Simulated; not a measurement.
**What other settings do to the phonons of LaScH6 (built on the sites of a database entry of LaAlH6)**

Aim: a phonon run on LaScH6 (built on the sites of a database entry of LaAlH6) at the usual settings, then tests of other inputs against it.

Main program and level: unnamed code; DFT PBEsol, scalar-relativistic, plane waves, PAW.

The structure was built from a prototype and need not be the compound's stable phase.

## (1) Starting point

It takes space group R-3m (No. 166, trigonal). Conventional cell: a = 6.447 Å, b = 6.447 Å, c = 6.911 Å, α = 90.00°, β = 90.00°, γ = 120.00°. Nearest to La lie 12 H at 2.38 to 2.45 Å. Sc has 6 H at 1.96 Å nearest. H has 1 Sc at 1.96 Å and 5 H at 2.05 to 2.43 Å and 2 La at 2.38 to 2.45 Å nearest. Farther neighbours are not listed.

## (2) Modes at Γ

The cell comes from relaxations at this level that are not shown. The zone centre comes first: it holds the modes that light can see, as far as symmetry allows. The response to a homogeneous field gives the Born charges and the dielectric tensor, and its change with displacement the Raman tensors.

Input file input.yaml:

```yaml
crystal:
  lattice:
    - [3.223427337, 1.8610466407, 2.3038321962]
    - [-3.223427337, 1.8610466407, 2.3038321962]
    - [0.0, -3.7220932814, 2.3038321962]
  atoms:
    - { symbol: La, position: [0.5, 0.5, 0.5] }
    - { symbol: Sc, position: [0.0, 0.0, 0.0] }
    - { symbol: H, position: [0.9627776117, 0.3260915299, 0.3260915299] }
    - { symbol: H, position: [0.3260915299, 0.9627776117, 0.3260915299] }
    - { symbol: H, position: [0.3260915299, 0.3260915299, 0.9627776117] }
    - { symbol: H, position: [0.0372223883, 0.6739084701, 0.6739084701] }
    - { symbol: H, position: [0.6739084701, 0.0372223883, 0.6739084701] }
    - { symbol: H, position: [0.6739084701, 0.6739084701, 0.0372223883] }
kpoints:
  mp_grid: { grid: [10, 10, 10] }
hamiltonian:
  xc: pbesol
scf:
  occupations: { method: fixed }
output:
  eigenvalues: true
phonons:
  method: dfpt
  dielectric: true
  rigid_motions: translations
  raman: true
```

Run with:

```bash
$ dft run input.yaml --threads 8 --pin off --max-ram 14336MiB --backend cpu --events-out ev --progress --plain --runs-dir out
```

Numbers of over 12 decimals in the logs are rounded to 6 here.

What it wrote:

```text
Engine: dft, x86_64-unknown-linux-gnu
Pseudopotentials: kind: paw
Pseudopotential: La, paw, valence charge 11, recommended cutoff 420 eV (normal), La.paw
Pseudopotential: Sc, paw, valence charge 11, recommended cutoff 420 eV (normal), Sc.paw
Pseudopotential: H, paw, valence charge 1, recommended cutoff 420 eV (normal), H.paw
Functional definition: PBEsol
  exchange = pbesol_x
  correlation = pbesol_c
Crystal: 8 atoms, lattice volume = 82.923 Å³
Basis set: ecut = 420 eV, 1639 PW (Γ), exchange–correlation on 60×60×60 points (8 copies of the dense FFT grid, shifted against one another)
Bands: 22, of which v1, the nominal top of the filled ones, is band 14 counted from 1 (13 counted from 0)
Symmetry: 12 space group operations
k-points: 504 of 1000 (irreducible under 1 space group operation, time reversal used)
Non-local potential: La, projectors of the file, l = 0: 3, l = 1: 2, l = 2: 2, l = 3: 3
Non-local potential: Sc, projectors of the file, l = 0: 3, l = 1: 2, l = 2: 3, l = 3: 1
Non-local potential: H, projectors of the file, l = 0: 2, l = 1: 1
PAW form: soft (Blöchl's): semilocal exchange-correlation on the pseudo side does not see the compensation charge
PAW frozen core: La, regenerated for the run's functional, and the local potential with it (the file was generated under x = pbe(κ = 0.804, μ = 0.219515), c = pbe(β = 0.066725))
PAW frozen core: Sc, regenerated for the run's functional, and the local potential with it (the file was generated under x = pbe(κ = 0.804, μ = 0.219515), c = pbe(β = 0.066725))
PAW one-centre angular grid: La, 590 points (default); XC on 64 Gauss nodes
PAW one-centre angular grid: Sc, 590 points (default); XC on 64 Gauss nodes
PAW one-centre angular grid: H, 110 points (default); XC on 64 Gauss nodes
Initial density: superposition of atomic densities (neutral atoms: chi_scale 0, normalization atom), corrected by the library's trained network
Initial wavefunctions: pseudopotential atomic-orbital guess
Functional: x = pbesol(κ = 0.804, μ = 0.123457), c = pbesol(β = 0.046)
SCF iter   1: F=—  HF=-8369.635301 eV  |F-HF|=—  |Δ(HF+E_count)|=         —  Δρ=9.59e-3  dr2=1.08e-1  ethr=1.77e-3  ⟨swp⟩=3.6  Hψ=41956  notcnv=0  defer=2540
preconditioner: auto → Resta (q_TF=auto, 2.277 Å⁻¹)  ε∞=4.2  [insulator: Δε(μ)=0.582 eV  Ē_g=9.618 eV  n_scr=18 (ndim 8)  ℏωp=17.3 eV  f_vac=0.000  ε∞_Penn≈4.2]
SCF iter   2: F=—  HF=-8369.608385 eV  |F-HF|=—  |Δ(HF+E_count)|=   2.69e-2  Δρ=4.23e-3  dr2=1.38e-2  ethr=3.85e-4  ⟨swp⟩=2.1  Hψ=16732  notcnv=0  defer=2959
SCF iter   3: F=—  HF=-8369.604896 eV  |F-HF|=—  |Δ(HF+E_count)|=   3.49e-3  Δρ=9.55e-4  dr2=9.90e-4  ethr=4.94e-5  ⟨swp⟩=2.0  Hψ=13256  notcnv=0  defer=3015
SCF iter   4: F=—  HF=-8369.604714 eV  |F-HF|=—  |Δ(HF+E_count)|=   1.82e-4  Δρ=2.54e-4  dr2=4.06e-5  ethr=3.54e-6  ⟨swp⟩=2.0  Hψ=16869  notcnv=0  defer=3018
SCF iter   5: F=—  HF=-8369.604731 eV  |F-HF|=—  |Δ(HF+E_count)|=   1.66e-5  Δρ=7.74e-5  dr2=3.23e-6  ethr=1.45e-7  ⟨swp⟩=2.2  Hψ=16620  notcnv=0  defer=2894
SCF iter   6: F=—  HF=-8369.604734 eV  |F-HF|=—  |Δ(HF+E_count)|=   3.52e-6  Δρ=7.44e-6  dr2=3.67e-8  ethr=1.15e-8  ⟨swp⟩=2.0  Hψ=13020  notcnv=0  defer=1660
SCF iter   7: F=—  HF=-8369.604734 eV  |F-HF|=—  |Δ(HF+E_count)|=   7.59e-8  Δρ=1.59e-6  dr2=1.88e-9  ethr=1.31e-10  ⟨swp⟩=2.0  Hψ=17717  notcnv=0  defer=1596
SCF iter   8: F=-8369.604734 eV  HF=-8369.604734 eV  |F-HF|=0.00e0  |Δ(HF+E_count)|=  1.69e-10  Δρ=1.59e-7  dr2=2.44e-11  ethr=1.00e-12  ⟨swp⟩=12.6  Hψ=74046  notcnv=0
SCF 1 converged in 8 iterations: F = -8369.604734 eV  dr2 = 2.44e-11
  greatest PAW one-centre occupation: 0.998 electrons in one spin orbital (limit 2), on the Sc atom at site 1 (counted from 0), in its partial waves of l = 0
NSCF: frozen V_eff on 2 k-points
DFPT response loops at Γ: preconditioner auto → Resta (q_TF=auto, 2.277 Å⁻¹)  ε∞=10.0 (no band partly filled); β = 1.00, the filter's whole step (`scf.mixing.beta` (0.50) is not read by the response loops at its default; to damp them type it under 1.00, their step now; it binds the ground state too); Broyden in place of MSR1
── the response to a field inside a basis, on 12×12×12 k-points: an SCF that follows is theirs, and a resumed run solves both again ──
Bands: 15, of which v1, the nominal top of the filled ones, is band 14 counted from 1 (13 counted from 0)
k-points: 182
Initial density: handed on by an earlier stage of this run
Initial wavefunctions: pseudopotential atomic-orbital guess (no wavefunctions were taken with the density)
Eigensolver: Dense (182 Hₖ)
SCF iter   1: F=—  HF=-8369.601317 eV  |F-HF|=—  |Δ(HF+E_count)|=         —  Δρ=2.55e-4  dr2=1.19e-5  ethr=1.00e-1
preconditioner: auto → Resta (q_TF=auto, 2.277 Å⁻¹)  ε∞=5.4  [insulator: Δε(μ)=0.614 eV  Ē_g=8.233 eV  n_scr=18 (ndim 8)  ℏωp=17.3 eV  f_vac=0.000  ε∞_Penn≈5.4]
SCF iter   2: F=—  HF=-8369.601324 eV  |F-HF|=—  |Δ(HF+E_count)|=   7.54e-6  Δρ=1.36e-4  dr2=3.48e-6  ethr=4.23e-8
SCF iter   3: F=—  HF=-8369.601328 eV  |F-HF|=—  |Δ(HF+E_count)|=   3.54e-6  Δρ=8.71e-6  dr2=4.75e-8  ethr=1.24e-8
SCF iter   4: F=—  HF=-8369.601328 eV  |F-HF|=—  |Δ(HF+E_count)|=   2.47e-8  Δρ=2.45e-6  dr2=6.17e-9  ethr=1.70e-10
SCF iter   5: F=—  HF=-8369.601328 eV  |F-HF|=—  |Δ(HF+E_count)|=  9.20e-10  Δρ=8.76e-7  dr2=8.95e-10  ethr=2.20e-11
SCF iter   6: F=-8369.601328 eV  HF=-8369.601328 eV  |F-HF|=3.64e-12  |Δ(HF+E_count)|=  2.18e-11  Δρ=2.21e-7  dr2=5.23e-11  ethr=3.20e-12
SCF 1 converged in 6 iterations: F = -8369.601328 eV  dr2 = 5.23e-11
DFPT response loops at Γ: preconditioner auto → Resta (q_TF=auto, 2.277 Å⁻¹)  ε∞=9.9 (no band partly filled); β = 1.00, the filter's whole step (`scf.mixing.beta` (0.50) is not read by the response loops at its default; to damp them type it under 1.00, their step now; it binds the ground state too); Broyden in place of MSR1
DFPT response loops at Γ: mixed as the last ones told, above
WARN: field response: ε∞ stands inside a basis, on 12×12×12 points; the force constants stand on the 10×10×10 k-mesh, whose period is 9.16 times the interband length at k = (0.0000, -0.5000, -0.5000), direct gap 0.596 eV, under 14: take them and everything formed from them as unconverged, and compare with a denser kpoints.mp_grid
SCF converged after 8 iterations
Free energy (F): -8369.604734 eV
Harris-Foulkes:  -8369.604734 eV  (|F-HF|=0.00e0)
Internal energy: -8369.604734 eV  (E = F + TS)
E sigma→0 (E₀):  -8369.604734 eV
Fermi energy:    6.674499 eV
--- Per-component energies (eV) ---
  E_band       = -260.907452
  E_kinetic    = 533.662841
  E_local      = -1356.351895  (includes V_loc(G=0)·N_el)
  E_nonlocal   = 186.863842
  E_hartree    = 452.355225
[...]
ASR residual: 2.045e-4 → 0.000e0 eV/Å²; symmetrization residual: 7.672e-7 eV/Å²
  ASR residual per site (eV/Å²): 2.05e-4 4.67e-5 1.23e-5 1.23e-5 1.34e-5 1.23e-5 1.23e-5 1.34e-5
  Γ frequencies (cm⁻¹): -482.89 -288.31 -288.31 0.00 0.00 0.00 231.31 268.88 268.88 565.67 643.43 643.43 679.52 679.52 704.00 940.90 940.90 975.30 1194.42 1202.56 1202.56 1364.26 1364.26 1428.37
  ε∞ (high-frequency dielectric tensor):
       12.137623    -0.000000     0.000000
       -0.000000    12.137623    -0.000000
        0.000000    -0.000000     9.415577
  softest optical mode at Γ: -482.89 cm⁻¹; the repairs (sum rule, projections) moved no ω² at Γ by more than (3.16 cm⁻¹)²
  Born effective charges Z* (e; rows j = field, columns β = displacement):
    site 0:
         4.04605    0.00000    0.00000
         0.00000    4.04605   -0.00000
         0.00000   -0.00000    3.84159
    site 1:
         4.02312   -0.00000    0.00000
        -0.00000    4.02312   -0.00000
         0.00000   -0.00000    3.74694
    site 2:
        -1.58612   -0.41787   -0.43086
        -0.41787   -1.10360   -0.24876
        -0.06519   -0.03764   -1.26475
    site 3:
        -1.58612    0.41787    0.43086
         0.41787   -1.10360   -0.24876
         0.06519   -0.03764   -1.26475
    site 4:
        -0.86235    0.00000   -0.00000
         0.00000   -1.82738    0.49752
        -0.00000    0.07527   -1.26475
    site 5:
        -1.58612   -0.41787   -0.43086
        -0.41787   -1.10360   -0.24876
        -0.06519   -0.03764   -1.26475
    site 6:
        -1.58612    0.41787    0.43086
         0.41787   -1.10360   -0.24876
         0.06519   -0.03764   -1.26475
    site 7:
        -0.86235    0.00000   -0.00000
         0.00000   -1.82738    0.49752
        -0.00000    0.07527   -1.26475
  Z* charge neutrality: 2.104e-3 e pre-enforcement
  solved inside a basis spanned on kpoints, on 12×12×12 k-points transformed towards the longest dipole: ε∞ is read to err by 5.5e-2, Z* by 3.7e-2 e (field_mesh: kpoints solves on kpoints); Z* is corrected for what the basis lacks
  Raman tensors (in the event stream and the table raman_tensors.tsv): an entry may err by 8.2e-1 Å², one of the second-order susceptibility by 2.7e-18 pm/V (basis, points and sum rule); their sum over the sites missed zero by 9.548e-15 Å² ahead of its enforcement
  optical modes at Γ without the LO–TO term, one row a degenerate level:
      ω (cm⁻¹)  modes    IR ((D/Å)²/amu)  static Raman (Å⁴/amu)  depolarisation
       -482.89      1             0.0000                 0.0000               —
       -288.31      2           243.5365                 0.0000               —
        231.31      1             1.6718                 0.0000               —
        268.88      2            98.1189                 0.0000               —
        565.67      1             0.0000                 0.0000               —
        643.43      2             0.0000             73313.7745           0.750
        679.52      2            94.9762                 0.0000               —
        704.00      1           164.9905                 0.0000               —
        940.90      2             0.0000             26986.7567           0.750
        975.30      1             0.0000             74580.0457           0.014
       1194.42      1            63.4389                 0.0000               —
       1202.56      2           180.1058                 0.0000               —
       1364.26      2             0.0000             50124.0512           0.750
       1428.37      1             0.0000             18349.5893           0.010
  optical modes at Γ + LO–TO along q̂ = [1.0000, 0.0000, 0.0000]:
      ω (cm⁻¹)  modes    IR ((D/Å)²/amu)  static Raman (Å⁴/amu)  depolarisation
       -482.89      1             0.0000                 0.0000               —
       -288.31      1           121.7683                 0.0000               —
         74.43      1             8.3182                 0.0000               —
        231.31      1             1.6718                 0.0000               —
        268.88      1            49.0595                 0.0000               —
        467.15      1            49.4315                 0.0000               —
        565.67      1             0.0000                 0.0000               —
        643.43      2             0.0000             73313.7745           0.750
        679.52      1            47.4881                 0.0000               —
        704.00      1           164.9905                 0.0000               —
        782.85      1            84.7206                 0.0000               —
        940.90      2             0.0000             26986.7567           0.750
        975.30      1             0.0000             74580.0457           0.014
       1194.42      1            63.4389                 0.0000               —
       1202.56      1            90.0529                 0.0000               —
       1309.16      1           165.8984                 0.0000               —
       1364.26      2             0.0000             50124.0512           0.750
       1428.37      1             0.0000             18349.5893           0.010
  optical modes at Γ + LO–TO along q̂ = [0.0000, 1.0000, 0.0000]:
      ω (cm⁻¹)  modes    IR ((D/Å)²/amu)  static Raman (Å⁴/amu)  depolarisation
       -482.89      1             0.0000                 0.0000               —
       -288.31      1           121.7683                 0.0000               —
         74.43      1             8.3182                 0.0000               —
        231.31      1             1.6718                 0.0000               —
        268.88      1            49.0595                 0.0000               —
        467.15      1            49.4315                 0.0000               —
        565.67      1             0.0000                 0.0000               —
        643.43      2             0.0000             73313.7745           0.750
        679.52      1            47.4881                 0.0000               —
        704.00      1           164.9905                 0.0000               —
        782.85      1            84.7206                 0.0000               —
        940.90      2             0.0000             26986.7567           0.750
        975.30      1             0.0000             74580.0457           0.014
       1194.42      1            63.4389                 0.0000               —
       1202.56      1            90.0529                 0.0000               —
       1309.16      1           165.8984                 0.0000               —
       1364.26      2             0.0000             50124.0512           0.750
       1428.37      1             0.0000             18349.5893           0.010
  optical modes at Γ + LO–TO along q̂ = [0.0000, 0.0000, 1.0000]:
      ω (cm⁻¹)  modes    IR ((D/Å)²/amu)  static Raman (Å⁴/amu)  depolarisation
       -482.89      1             0.0000                 0.0000               —
       -288.31      2           243.5365                 0.0000               —
        235.85      1             0.3605                 0.0000               —
        268.88      2            98.1189                 0.0000               —
        565.67      1             0.0000                 0.0000               —
        643.43      2             0.0000             73313.7745           0.750
        679.52      2            94.9762                 0.0000               —
        918.96      1            86.7106                 0.0000               —
        940.90      2             0.0000             26986.7567           0.750
        975.30      1             0.0000             74580.0457           0.014
       1202.56      2           180.1058                 0.0000               —
       1305.46      1           143.0299                 0.0000               —
       1364.26      2             0.0000             50124.0512           0.750
       1428.37      1             0.0000             18349.5893           0.010
```

Wall time 3.9 min (8 threads of Intel Xeon Platinum 8259CL at 2.50GHz (Skylake/Cascade Lake), shared host); peak memory 4.2 GiB.

Numbers from this step:

| Item | Value |
| --- | --- |
| gap on the k-mesh | 0.5959 eV |
| volume per atom | 10.37 Å³ |
| sum-rule residual before enforcement | 2.05e-4 eV/Å² |
| miss of the charge sum rule | 0.002104 e |
| estimated error of the dielectric tensor | 0.05480 |
| estimated error of the Born charges | 0.03662 e |
| point group | -3m |
| highest optical mode at the zone centre (no LO-TO term) | 1428 cm⁻¹ |
| lowest optical zone-centre mode | -482.9 cm⁻¹ |
| mean high-frequency dielectric constant | 11.23 |
| largest Born charge (third of the trace) | 3.978 e |
| top of the zone-centre spectrum with the field | 1428 cm⁻¹ |

Without the LO-TO term. Patterns of degenerate modes are one choice out of their space. Modes at Γ, with each element's share of the kinetic energy (negative means imaginary):

| mode | frequency (cm⁻¹) | symmetry | La % | Sc % | H % |
| --- | --- | --- | --- | --- | --- |
| 1 | -482.9 | A2g | 0 | 0 | 100 |
| 2 | -288.3 | Eu | 4 | 34 | 62 |
| 3 | -288.3 | Eu | 4 | 34 | 62 |
| 4 | 0.0 | acoustic | 73 | 24 | 3 |
| 5 | 0.0 | acoustic | 73 | 24 | 3 |
| 6 | 0.0 | acoustic | 73 | 24 | 3 |
| 7 | 231.3 | A2u | 26 | 70 | 4 |
| 8 | 268.9 | Eu | 23 | 41 | 37 |
| 9 | 268.9 | Eu | 23 | 41 | 37 |
| 10 | 565.7 | A1u | 0 | 0 | 100 |
| 11 | 643.4 | Eg | 0 | 0 | 100 |
| 12 | 643.4 | Eg | 0 | 0 | 100 |
| 13 | 679.5 | Eu | 0 | 0 | 100 |
| 14 | 679.5 | Eu | 0 | 0 | 100 |
| 15 | 704.0 | A2u | 0 | 3 | 96 |
| 16 | 940.9 | Eg | 0 | 0 | 100 |
| 17 | 940.9 | Eg | 0 | 0 | 100 |
| 18 | 975.3 | A1g | 0 | 0 | 100 |
| 19 | 1194.4 | A2u | 0 | 3 | 97 |
| 20 | 1202.6 | Eu | 0 | 2 | 98 |
| 21 | 1202.6 | Eu | 0 | 2 | 98 |
| 22 | 1364.3 | Eg | 0 | 0 | 100 |
| 23 | 1364.3 | Eg | 0 | 0 | 100 |
| 24 | 1428.4 | A1g | 0 | 0 | 100 |

Displacements in mode 1 (-482.9 cm⁻¹), the largest set to 1:
```
La1  0.00  0.00  0.00
Sc2  0.00  0.00  0.00
H3   0.50 -0.87  0.00
H4   0.50  0.87  0.00
H5  -1.00  0.00  0.00
H6  -0.50  0.87  0.00
H7  -0.50 -0.87  0.00
H8   1.00  0.00  0.00
```

Displacements in mode 22 (1364.3 cm⁻¹), the largest set to 1:
```
La1  0.00  0.00  0.00
Sc2  0.00  0.00  0.00
H3  -1.00 -0.58  0.86
H4  -0.43  0.25 -0.37
H5   0.00 -0.65 -0.49
H6   1.00  0.58 -0.86
H7   0.43 -0.25  0.37
H8   0.00  0.65  0.49
```

Before it was imposed, the acoustic sum rule was missed by 2.0e-4 eV/Å² and the charge sum rule by 0.0021 e. Small misses are needed for a sound result but don't prove that mesh and cutoff are converged. The lowest optical mode is imaginary, 482.9i cm⁻¹, so the energy falls along it.

The log warns of the k mesh: “the force constants stand on the 10×10×10 k-mesh, whose period is 9.16 times the interband length at k = (0.0000, -0.5000, -0.5000), direct gap 0.596 eV, under 14: take them and everything formed from them as unconverged”.

(Part 1 of 2 ends here.)

[Logs are printed without paths, hosts, clocks, repeated set-up lines and the standing remarks that a program may print on its own settings, such as how far it seeks lower states.]

[Hosts, paths, dates, database ids (printed as entryN), source tags and the programs' standing remarks are cut or masked in the printed files.]
